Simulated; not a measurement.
# Screened interactions in FeO2 (1T sheet)

How strongly is the local Coulomb interaction screened in FeO2 (1T sheet)?

Program: an electronic-structure code. Level of theory: non-magnetic PBE, then constrained RPA, plane waves, PAW. Results are calculated unless marked as measured.

### Step 1. The structure

The cell holds 3 atoms: 1 Fe and 2 O. Cell: a = 2.816 Å, b = 2.816 Å, c = 28.557 Å, α = 90.0°, β = 90.0°, γ = 120.0°. Vacuum lies along c.

The structure was relaxed with PBE. The structure was generated from a model, not taken from a measurement. The runs that relaxed it are not among those shown. The program's search for lower electronic states was switched off, so nothing shows that the state found is the lowest. The default PAW set here is soft_2. Its files were made with PBE. The Coulomb interaction is cut off across the vacuum.

### Step 2. PBE bands and orbital weights

This step: DFT, PBE, plane waves, PAW.

The input, input.yaml:

```yaml
crystal:
  lattice:
    - [0.0, 1.99111457, 1.99111457]
    - [1.99111457, -1.99111457, 0.0]
    - [16.48760825, 16.48760825, -16.48760825]
  atoms:
    - { symbol: Fe, position: [0.0, 0.0, 0.3217853089] }
    - { symbol: O, position: [0.3333333333, 0.6666666667, 0.3543251908] }
    - { symbol: O, position: [0.6666666667, 0.3333333333, 0.2892454271] }
  periodic: [true, true, false]
kpoints:
  mp_grid: { grid: [12, 12, 1] }
  band_path:
    path:
      - [0.0, 0.0, 0.0]
      - [0.5, 0.0, 0.0]
      - [0.33333333, 0.33333333, 0.0]
      - [0.0, 0.0, 0.0]
    npoints: 10
hamiltonian:
  xc: pbe
scf:
  occupations: { method: gaussian, width: 0.08 }
  n_extra_bands: 19
  max_iter: 150
  lower_state_search: "off"
output:
  eigenvalues: true
  forces: true
  stress: true
  fatbands: true
  write_density: true
  write_potential: true
  elf: true
  volumetric_format: npy
```

Command:

```sh
$ dft run input.yaml --threads 4 --pin off --max-ram 14745MiB --backend cpu --events-out ev --progress --plain --runs-dir out
```

Numbers of over 12 decimals in the logs are rounded to 6 here.

Output:

```text
scf.n_extra_bands = 19 over 14 filled bands (N_el = 28.0): the run solves 33 bands
Engine: dft, aarch64-unknown-linux-gnu
Pseudopotentials: kind: paw
Pseudopotential: Fe, paw, valence charge 16, recommended cutoff 420 eV (normal), Fe.paw
Pseudopotential: O, paw, valence charge 6, recommended cutoff 420 eV (normal), O.paw
Functional definition: PBE
  parameter kappa = 0.804
  parameter beta = 0.066725
  exchange = pbe_x(kappa = kappa, mu = beta*pi^2/3)
  correlation = pbe_c(beta = beta)
Crystal: 3 atoms, lattice volume = 196.097 Å³
Basis set: ecut = 420 eV, 3899 PW (Γ), exchange–correlation on 40×40×384 points (8 copies of the dense FFT grid, shifted against one another)
Bands: 33, of which v1, the nominal top of the filled ones, is band 14 counted from 1 (13 counted from 0)
Symmetry: 12 space group operations
Space group: P-3m1 (ITA 164), of the structure as read, at distance tolerance 5.8e-5 Å
k-points: 19 of 144
Non-local potential: Fe, projectors of the file, l = 0: 3, l = 1: 2, l = 2: 3, l = 3: 1
Non-local potential: O, projectors of the file, l = 0: 2, l = 1: 2, l = 2: 1
PAW form: soft (Blöchl's): semilocal exchange-correlation on the pseudo side does not see the compensation charge
PAW one-centre angular grid: Fe, 590 points (default); XC on 64 Gauss nodes
PAW one-centre angular grid: O, 110 points (default); XC on 64 Gauss nodes
Initial density: superposition of atomic densities (neutral atoms: chi_scale 0, normalization atom), corrected by the library's trained network
Initial wavefunctions: pseudopotential atomic-orbital guess
Functional: x = pbe(κ = 0.804, μ = 0.219515), c = pbe(β = 0.066725)
SCF iter   1: F=—  HF=-5613.450057 eV  |F-HF|=—  |Δ(HF+E_count)|=         —  Δρ=3.66e-3  dr2=8.96e-3  ethr=1.77e-3  ⟨swp⟩=9.6  Hψ=4038  notcnv=0  defer=179
preconditioner: auto → LDOS  [metal: Δε(μ)=0.046 eV  Ē_g=17.999 eV  σ=0.080 eV  W_gap=0.32  n_scr=16 (ndim 8)  ℏωp=11.9 eV  f_vac=0.831  D(μ)=3.31/eV (n_scr^D=14)  β→1.0]
SCF iter   2: F=—  HF=-5613.451852 eV  |F-HF|=—  |Δ(HF+E_count)|=   1.80e-3  Δρ=2.16e-3  dr2=2.61e-3  ethr=3.20e-5  ⟨swp⟩=3.9  Hψ=1515  notcnv=0  defer=207
SCF iter   3: F=—  HF=-5613.450948 eV  |F-HF|=—  |Δ(HF+E_count)|=   9.05e-4  Δρ=4.47e-4  dr2=1.58e-4  ethr=9.31e-6  ⟨swp⟩=3.3  Hψ=888  notcnv=0  defer=207
SCF iter   4: F=—  HF=-5613.450930 eV  |F-HF|=—  |Δ(HF+E_count)|=   1.82e-5  Δρ=1.12e-4  dr2=1.34e-5  ethr=5.64e-7  ⟨swp⟩=3.8  Hψ=1001  notcnv=0  defer=207
SCF iter   5: F=—  HF=-5613.450995 eV  |F-HF|=—  |Δ(HF+E_count)|=   6.51e-5  Δρ=1.84e-5  dr2=3.93e-7  ethr=4.77e-8  ⟨swp⟩=3.0  Hψ=933  notcnv=0  defer=207
iter 6 met the thresholds in force, and the SCF goes on: an eigenvalue changes by 11.42 meV, over its tolerance of 10.00 meV (output.eigenvalues, Limitations)
SCF iter   6: F=-5613.450996 eV  HF=-5613.450996 eV  |F-HF|=1.43e-7  |Δ(HF+E_count)|=   1.06e-6  Δρ=2.58e-6  dr2=7.93e-9  ethr=3.57e-10  ⟨swp⟩=33.7  Hψ=8458  notcnv=0
SCF iter   7: F=-5613.450996 eV  HF=-5613.450996 eV  |F-HF|=1.43e-8  |Δ(HF+E_count)|=   1.23e-7  Δρ=2.49e-6  dr2=1.05e-8  ethr=2.83e-11  ⟨swp⟩=15.4  Hψ=4741  notcnv=0
SCF 1 converged in 7 iterations: F = -5613.450996 eV  dr2 = 1.05e-8
  greatest PAW one-centre occupation: 1.000 electrons in one spin orbital (limit 2), on the Fe atom at site 0 (counted from 0), in its partial waves of l = 0
NSCF: frozen V_eff on 31 k-points
WARN: The output density's exchange-correlation potential varies sharply where the density is thin. Do not read a vacuum level from v_tot or v_xc, or from such a field of the output density. On a cell that repeats whose density bears no net charge and no dipole along the vacuum's axis use v_es (v_loc + v_h of the components); under efield.dipole_correction with no amplitude use v_es + v_field, which holds any externa [...]
SCF converged after 7 iterations
an eigenvalue changed by more than its tolerance at an iteration that met the thresholds in force, so the SCF went on 1 time: the last check found none over its tolerance
Free energy (F): -5613.450996 eV
Harris-Foulkes:  -5613.450996 eV  (|F-HF|=1.43e-8)
Internal energy: -5613.440092 eV  (E = F + TS)
E sigma→0 (E₀):  -5613.445544 eV
Entropy (-TS):   -0.010904 eV (-3.635 meV/atom)
Fermi energy:    -7.188633 eV
--- Per-component energies (eV) ---
  E_band       = -824.887119
  E_kinetic    = 696.240354
  E_local      = -67974.048623  (includes V_loc(G=0)·N_el)
  E_nonlocal   = 309.594200
  E_hartree    = 33420.371626
  E_xc         = -264.180917
  E_vxc        = -338.473356  (∫ρ·V_xc dr)
  E_paw        = -1675.630817  (= ΣΔE_a)
  E_vpaw       = -358.958137  (= ΣTr[D̂ρ^β])
  E_aug_tail   = 0.005706  (compensation charges beyond the density's cutoff)
  E_ewald      = 29874.208378
  E_smearing   = -0.010904  (= −TS)
  E_closure    = 0.000000  (closes the sum)
  Σ components = -5613.450996   (vs F -5613.450996, Δ=0.00e0)
--- Forces (eV/Å), atoms counted from 1 ---
  atom   1  Fe     0.00000000     0.00000000     0.00000000
  atom   2  O      0.00064294     0.00064294    -0.00064294
  atom   3  O     -0.00064294    -0.00064294     0.00064294
  max |Σ_I F_I| component: 1.08e-18 eV/Å
--- 2D stress c σ (N/m, compression-positive) ---
       -0.001622       0.000811      -0.000811
        0.000811      -0.001622      -0.000811
       -0.000811      -0.000811      -0.001622
  P = ½ c Tr σ = -0.0024 N/m
--- Band table (eV; the first three rows and the last of 19) ---
  k-point 0: bands = [... 10 lower, -8.7797, -8.7797, -8.3427, -8.3427, -6.5535, -3.9538, -3.9538, -0.6700 (-0.6703°), ... 15 higher]
  k-point 1: bands = [... 10 lower, -9.2038, -9.0392, -8.0265, -7.9527, -6.5498, -4.1776, -4.0122, -0.4620 (-0.4624°), ... 15 higher]
  k-point 2: bands = [... 10 lower, -9.7357, -8.7660, -7.7754, -7.5418, -6.5956, -4.6637, -4.1389, 0.1185 (0.1179°), ... 15 higher]
  k-point 18: bands = [... 10 lower, -10.6016, -10.3168, -8.1029, -7.0473, -7.0473, -4.7297, -4.7297, 6.3903, ... 15 higher]
  ° read free of the cell's end (the report's vacuum.weakly_bound_levels)
```

Elapsed: 5.8 s, on 4 threads of Arm Neoverse V1, shared host; peak memory 0.54 GiB; 22 s of CPU time.

The electronic bands at the labelled points (eV, zero at the Fermi level):

```
  point  band 11  band 12  band 13  band 14  band 15  band 16  band 17  band 18
      Γ    -1.59    -1.59    -1.15    -1.15     0.64     3.23     3.23     6.52
halfway    -2.96    -1.51    -0.44    -0.17     0.42     2.19     2.96     8.19
      M    -3.15    -2.31    -0.72    -0.54    -0.07     2.55     3.07    11.68
halfway    -3.50    -2.55    -0.76    -0.28     0.17     2.52     2.70    12.43
      K    -3.41    -3.13    -0.91     0.14     0.14     2.46     2.46    13.58
halfway    -3.56    -1.52    -0.49     0.14     0.23     2.31     2.64     8.73
      Γ    -1.59    -1.59    -1.15    -1.15     0.64     3.23     3.23     6.52
```

Of the projections kept (Fe 3d, O 2p), the largest for each band there; the rest of the weight can lie on other orbitals:

```
point    band 11    band 12     band 13     band 14     band 15     band 16     band 17    band 18
    Γ  O 2p 0.99  O 2p 0.99  Fe 3d 0.99  Fe 3d 0.99  Fe 3d 0.64   O 2p 0.53   O 2p 0.53  O 2p 0.01
    M  O 2p 0.98  O 2p 0.98  Fe 3d 0.90  Fe 3d 1.00  Fe 3d 0.76  Fe 3d 0.54   O 2p 0.51          -
    K  O 2p 0.60  O 2p 0.98  Fe 3d 0.99  Fe 3d 0.73  Fe 3d 0.73  Fe 3d 0.54  Fe 3d 0.54          -
    Γ  O 2p 0.99  O 2p 0.99  Fe 3d 0.99  Fe 3d 0.99  Fe 3d 0.64   O 2p 0.53   O 2p 0.53  O 2p 0.01
```

Valence density in the ca plane at fractional y = 0.000, with atoms of Fe within 0.2 Å of it. It is the smooth field of the valence electrons, not physical close to the nuclei.

Ten steps, logarithmic in the rise over the least value, from '0' (0 e/Å³) to '9' (26 e/Å³), each cell a mean:
```
00000000000000000000026986200000000000000000
00000000000000000000113553110000000000000000
00000000000000000000122222210000000000000000
00000000000000000001222112220000000000000000
00000000000000000001122122210000000000000000
00000000000000000000122432110000000000000000
00000000000000000000125775200000000000000000
00000000000000000000027996200000000000000000
```
Columns run along c (16.0 Å, from fractional 0.03 to 0.59 of the cell), rows up along a (2.8 Å). Atoms in or near the plane, at fractional coordinates: Fe at (0.32, 0.00).

ELF in the ca plane at fractional y = 0.000, with atoms of Fe within 0.2 Å of it. It is the smooth field of the valence electrons, not physical close to the nuclei.

Values, 5 rows by 16 columns, each cell a mean:
```
0.00 0.00 0.00 0.00 0.00 0.00 0.02 0.12 0.53 0.24 0.05 0.00 0.00 0.00 0.00 0.00
0.00 0.00 0.00 0.00 0.00 0.00 0.10 0.42 0.19 0.36 0.24 0.01 0.00 0.00 0.00 0.00
0.00 0.00 0.00 0.00 0.00 0.00 0.17 0.61 0.25 0.55 0.37 0.02 0.00 0.00 0.00 0.00
0.00 0.00 0.00 0.00 0.00 0.00 0.06 0.28 0.24 0.26 0.15 0.01 0.00 0.00 0.00 0.00
0.00 0.00 0.00 0.00 0.00 0.00 0.01 0.11 0.66 0.29 0.04 0.00 0.00 0.00 0.00 0.00
```
Columns run along c (16.0 Å, from fractional 0.03 to 0.59 of the cell), rows up along a (2.8 Å). Atoms in or near the plane, at fractional coordinates: Fe at (0.32, 0.00).

### Step 3. Constrained RPA: Fe t2g, bands v2 to c1, 6×6×1 mesh, medium accuracy

Constrained RPA screens the interaction with every transition except those inside the target bands, which a later many-body model would treat itself.

This step: constrained RPA on PBE, plane waves, PAW.

input.yaml, the sections that differ from step 2:

```yaml
kpoints:
  mp_grid: { grid: [12, 12, 1] }
output:
  crpa:
    kmesh: [6, 6, 1]
    target_bands: [v2, c1]
    projections: [{ species: Fe, l: d, shell: 3, orbitals: [dxz, dyz, dxy] }]
  local_orbitals:
    kmesh: [12, 12, 1]
    orbitals: [{ species: Fe, l: d, shell: 3, orbitals: [dxz, dyz, dxy] }]
    window: { bands: [v2, c1] }
    seedname: lo
# crystal, hamiltonian, scf: as in step 2
```

Output:

```text
[...]
Crystal: 3 atoms, lattice volume = 196.097 Å³
Basis set: ecut = 420 eV, 3899 PW (Γ)
Bands: 33, of which v1, the nominal top of the filled ones, is band 14 counted from 1 (13 counted from 0)
Symmetry: 12 space group operations
[...]
k-points: 19 of 144
[...]
SCF iter   1: F=—  HF=-5613.450168 eV  |F-HF|=—  |Δ(HF+E_count)|=         —  Δρ=3.66e-3  dr2=8.96e-3  ethr=1.77e-3  ⟨swp⟩=9.6  Hψ=4038  notcnv=0  defer=179
[...]
SCF iter   6: F=-5613.451057 eV  HF=-5613.451057 eV  |F-HF|=3.74e-8  |Δ(HF+E_count)|=   7.83e-7  Δρ=2.62e-6  dr2=8.45e-9  ethr=3.57e-10  ⟨swp⟩=22.4  Hψ=5847  notcnv=0
SCF 1 converged in 6 iterations: F = -5613.451057 eV  dr2 = 8.45e-9
[...]
NSCF: frozen V_eff on 22 k-points
[...]
cRPA screening: q 1/36
cRPA screening: q 2/36
cRPA screening: q 8/36 (q-point 3)
cRPA screening: q 14/36 (q-point 4)
cRPA screening: q 17/36 (q-point 8)
cRPA screening: q 23/36 (q-point 9)
cRPA screening: q 35/36 (q-point 15)
SCF converged after 6 iterations
Free energy (F): -5613.451057 eV
[...]
Internal energy: -5613.440154 eV  (E = F + TS)
E sigma→0 (E₀):  -5613.445606 eV
Entropy (-TS):   -0.010904 eV (-3.635 meV/atom)
Fermi energy:    -7.188627 eV
[...]
--- Band table (eV; the first three rows and the last of 19) ---
  k-point 0: bands = [... 10 lower, -8.7796, -8.7796, -8.3427, -8.3427, -6.5535, -3.9538, -3.9538, -0.6689, ... 15 higher]
  k-point 1: bands = [... 10 lower, -9.2038, -9.0392, -8.0265, -7.9527, -6.5498, -4.1776, -4.0122, -0.4612, ... 15 higher]
  k-point 2: bands = [... 10 lower, -9.7356, -8.7660, -7.7754, -7.5418, -6.5956, -4.6637, -4.1389, 0.1186, ... 15 higher]
  k-point 18: bands = [... 10 lower, -10.6016, -10.3168, -8.1029, -7.0473, -7.0473, -4.7297, -4.7297, 6.3922, ... 15 higher]
  the weakly bound empty levels are not read free of the cell's end (no_gap_told)
--- cRPA (band scheme, projected local orbitals): target bands 13..15 (1-based), 3 Wannier function(s), 6×6×1 mesh, 30 bands' worth read of 35 solved, ecut_chi 136.0 eV, v(q+G=0) probe_charge, pair densities all_electron ---
  χ-basis size per q: N_G = 698..733
  window electrons = 4.0000, filled by tetrahedron_uncorrected; constrained ε̄⁻¹(q = 0, 0) head = 0.656439; min gauge Gram eig = 0.5766
  Kanamori averages over each shell's own Wannier functions (sites counted from 0, functions from 1):
    Site 0, 3D, 3 of 5 d orbitals (Wannier functions 1, 2, 3; wannier90's mr 2, 3, 5):
      screened: U = 3.9094 eV, U' = 2.9908 eV, J = 0.4403 eV
      screened, to within: U = 5.5e-3 eV, U' = 5.5e-3 eV, J = 6.0e-4 eV
      bare: V = 17.9107 eV, V' = 16.6122 eV, J = 0.6105 eV
  Hermiticity witness max|P − P†| over intra, direct and exchange elements: 1.24e-14 eV (screened), 4.12e-17 eV (bare)
  Reality witness max|Im| over intra, direct and exchange elements: 1.05e-16 eV (screened), 8.48e-17 eV (bare)
```

Elapsed: 61 s, on 4 threads; peak memory 1.3 GiB; 3.8 min of CPU time.

This step gave:

```yaml
u: 3.909 eV
u_prime_inter_orbital: 2.991 eV
j: 0.4403 eV
bare_v: 17.91 eV
bare_j: 0.6105 eV
stated_bound_on_u: 0.005402 eV
u_over_bare_v: 0.2183
electrons_in_the_window: 4.000
head_of_the_constrained_inverse_dielectric_matrix: 0.6564
least_eigenvalue_of_the_projection_s_overlap: 0.5766
target_functions: 3
bands_in_the_sums: 30
r_m_s_miss_of_the_model_bands: 0.006349 eV
width_of_the_target_bands: 1.793 eV
weight_of_the_projected_orbitals_in_the_window: 0.7838
```

On the Fe t2g shell, screening brings the on-site interaction from 17.9 eV down to U = 3.91 eV.

Kanamori averages over each shell's functions. Crpa shells, by row:

```
site  element  shell  orbitals  U (eV)  U' (eV)  J (eV)  bare V (eV)  bare V' (eV)  bare J (eV)  bound on U (eV)
   1       Fe     3D         3   3.909    2.991  0.4403        17.91         16.61       0.6105         0.005402
```

Density-density elements U_iijj, eV. U matrix, by row:

```
orbital  Fe1 dxz  Fe1 dyz  Fe1 dxy
Fe1 dxz    3.909    2.991    2.991
Fe1 dyz    2.991    3.909    2.991
Fe1 dxy    2.991    2.991    3.909
```

Exchange elements U_ijji, eV. J matrix, by row:

```
orbital  Fe1 dxz  Fe1 dyz  Fe1 dxy
Fe1 dxz        -     0.44     0.44
Fe1 dyz     0.44        -     0.44
Fe1 dxy     0.44     0.44        -
```

Projected local orbitals of the target window. Electronic bands along the path, in eV, zero at the Fermi level; # counts the bands kept:

```
  point     #1     #2     #3
      Γ  -1.15  -1.15   0.64
halfway  -0.44  -0.17   0.42
      M  -0.72  -0.54  -0.07
halfway  -0.76  -0.28   0.17
      K  -0.91   0.14   0.14
halfway  -0.49   0.14   0.23
      Γ  -1.15  -1.15   0.64
```

The same for Kohn-Sham, solved directly:

```
point     #1     #2     #3
    Γ  -1.15  -1.15   0.64
    M  -0.72  -0.54  -0.07
    K  -0.91   0.14   0.14
    Γ  -1.15  -1.15   0.64
```

The first set of electronic bands as a text plot (rows in eV):

```
    0.6 |*******                                         ********
    0.5 |       **
    0.5 |         **                                  ***
    0.4 |
    0.3 |                                    *****
    0.2 |           **              *****  **     ****
    0.2 |                          *     **         **
    0.1 |             **        ***     *
    0.0 |               **     *      **   **
   -0.1 |                 *****      *            **  ***
   -0.1 |         **
   -0.2 |       **  **              *        **
   -0.3 |             **           *                     **
   -0.4 |               **        *            ***
   -0.4 |     **  ******        **             *****
   -0.5 |       **      ********                    *****
   -0.6 |     **                                         ****
   -0.7 |   **            **                 **
   -0.7 |   **              ********                       **
   -0.8 |                           **
   -0.9 |                             *******
   -1.0 | **                                                 ***
   -1.0 | **
   -1.1 |*                                                      *
         Γ                   M           K                      Γ
```

Onsite levels, by row:

```
orbital  level less Fermi level (eV)
Fe1 dxz                      -0.1948
Fe1 dyz                      -0.1948
Fe1 dxy                      -0.1948
```

Largest distinct elements between sites. Hoppings, by row:

```
   from       to     cell  distance (Å)   t (eV)
Fe1 dxz  Fe1 dyz   0 -1 0         2.816   0.1564
Fe1 dxy  Fe1 dxy    0 2 0         5.632  -0.1121
Fe1 dyz  Fe1 dxz    1 0 0         2.816   0.0523
Fe1 dxy  Fe1 dxz    1 2 0         4.877   0.0361
Fe1 dyz  Fe1 dyz    1 1 0         2.816   0.0182
Fe1 dxy  Fe1 dxy   0 -1 0         2.816   0.0138
Fe1 dxz  Fe1 dyz    2 3 0          7.45   0.0133
Fe1 dxz  Fe1 dxz  -1 -2 0         4.877  -0.0128
Fe1 dxy  Fe1 dxy    0 3 0         8.448  -0.0111
Fe1 dxz  Fe1 dxz   -1 1 0         4.877  -0.0106
Fe1 dxy  Fe1 dyz   -2 0 0         5.632  -0.0097
Fe1 dxz  Fe1 dxz  -4 -4 0         11.26  -0.0079
```

(Part 1 of 3 ends here.)

[Paths, hosts, dates, memory and timing lines, banners, echoed tables and standing remarks are left out of the program output.]

[Logs are printed without paths, hosts, clocks, repeated set-up lines and the standing remarks that a program may print on its own settings, such as how far it seeks lower states.]

[Runs of the session that timed out or met a known fault of the program may be left out.]

[Hosts, paths, dates, database ids (printed as entryN), source tags and the programs' standing remarks are cut or masked in the printed files.]
